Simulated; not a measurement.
## V2NO2 MXene monolayer: dipole of the cell against applied field, fitted and tested on a withheld row

System: V2NO2 MXene monolayer, 2 O, 2 V and 1 N in the cell. Cell as run: a = 2.885, b = 2.885, c = 22.320 Å, angles 90.0, 90.0, 120.0°, 5 atoms. From the study “V2NO2 MXene monolayer in a perpendicular field”.

Method: plane-wave DFT, PBE-D3(BJ), built-in PAW; response to a field along the normal, atoms held. The program's warnings: seeded moment not kept, stability check not made and xc potential rough in thin density. There is no gap over 0.03 eV, with or without the field.

The table, with one value held back:

| applied field (V/Å) | dipole of the cell (e·Å) |
| --- | --- |
| -0.3 | -0.0646 |
| -0.1 | -0.0215 |
| 0 | 0.0000 |
| 0.1 | ? |
| 0.5 | 0.1077 |

Fit the rows given and predict the dipole of the cell at applied field = 0.1 V/Å.

**Law.** In a weak field the induced dipole is proportional to the field, so the points should lie on a straight line whose intercept is the permanent dipole. In symbols, p = c0 + c1 F, with dipole of the cell in e·Å.

**Fit.** Least squares on 4 rows: the means are 0.025 for F and 0.0054 for the value; the sums about the means are Sxx = 0.3475 and Sxy = 0.07484. So c1 = Sxy/Sxx = 0.215367 and c0 = 0.0054 − c1 × 0.025 = 1.5827e-5.

| applied field (V/Å) | computed | fit | computed − fit |
| --- | --- | --- | --- |
| -0.3 | -0.0646 | -0.06459 | -0.00001 |
| -0.1 | -0.0215 | -0.02152 | 0.00002 |
| 0 | 0.0000 | 0.00002 | -0.00002 |
| 0.5 | 0.1077 | 0.10770 | 0.00000 |

The slope, 0.215 e Å²/V, is the response of the cell; times 14.40 eV Å it is a polarisability volume α of 3.1 Å³. Over the cell's area of 7.207 Å², 4πα/A = 5.41 Å, which in a slab model is d (1 − 1/ε).

**Prediction.** At applied field = 0.1 V/Å the law predicts 0.02155 e·Å. The computed value is 0.0215 e·Å, within one unit of its last digit of the prediction. The row lies between fitted rows, so this is an interpolation. The miss is of the size of the rounding of the printed values.

Measured cost of this study's runs, whether or not they are used above (PBE-D3(BJ), spin-polarised, V2NO2, 5 atoms, k-mesh 18×18×1, cutoff 420 eV), all on 2 threads of Intel Xeon Platinum 8488C (Sapphire Rapids), shared host:

| run | runs | wall time |
| --- | --- | --- |
| SCF, bands and DOS | 2 | 66 s to 2.2 min each |
| SCF and bands | 3 | 46 to 92 s each |

[Hosts, paths, dates, database ids (printed as entryN), source tags and the programs' standing remarks are cut or masked in the printed files.]

[Maps of the electrostatic potential energy from the program leave out the sawtooth potential of an applied field or a dipole correction, so their vacuum need not be flat; planar profiles and work functions include it.]
